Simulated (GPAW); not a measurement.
Planning a run of GPAW 26.7.0 on GaN (honeycomb monolayer). The input:

```python
import json
import numpy as np
from gpaw.mpi import world
from gpaw import GPAW

calc = GPAW('gs.gpw').fixed_density(kpts={'size': (12, 12, 1), 'gamma': True},
    nbands=289,
    convergence={'bands': 248},
    txt='nscf.txt')
calc.write('full.gpw', mode='all')
res = {}
kpts = calc.get_ibz_k_points()
res['kpts'] = kpts
res['eigenvalues'] = [calc.get_eigenvalues(kpt=k) for k in range(len(kpts))]
res['n_electrons'] = calc.get_number_of_electrons()

if world.rank == 0:
    with open('result.json', 'w') as f:
        json.dump(res, f, default=lambda x: x.tolist())
```

```sh
mpirun -n 4 gpaw python run.py
```

The stored states that it reads are on a 12×12×1 mesh. The cell holds 2 atoms: 1 Ga and 1 N. Cell: a = 3.263 Å, b = 3.263 Å, c = 11.400 Å, α = 90.0°, β = 90.0°, γ = 120.0°. Vacuum lies along c.

Q: How long will it take on 4 MPI ranks of Arm Neoverse V1, shared host, and how much memory?

It took 3.5 min; on shared hardware allow 1.8 min to 7 min. Peak host memory was 1.2 GiB.

[Paths, hosts, dates, memory and timing lines, banners, echoed tables and standing remarks are left out of the program output.]

[Logs are printed without paths, hosts, clocks, repeated set-up lines and the standing remarks that a program may print on its own settings, such as how far it seeks lower states.]

[Runs of the session that timed out or met a known fault of the program may be left out.]

[Hosts, paths, dates, database ids (printed as entryN), source tags and the programs' standing remarks are cut or masked in the printed files.]
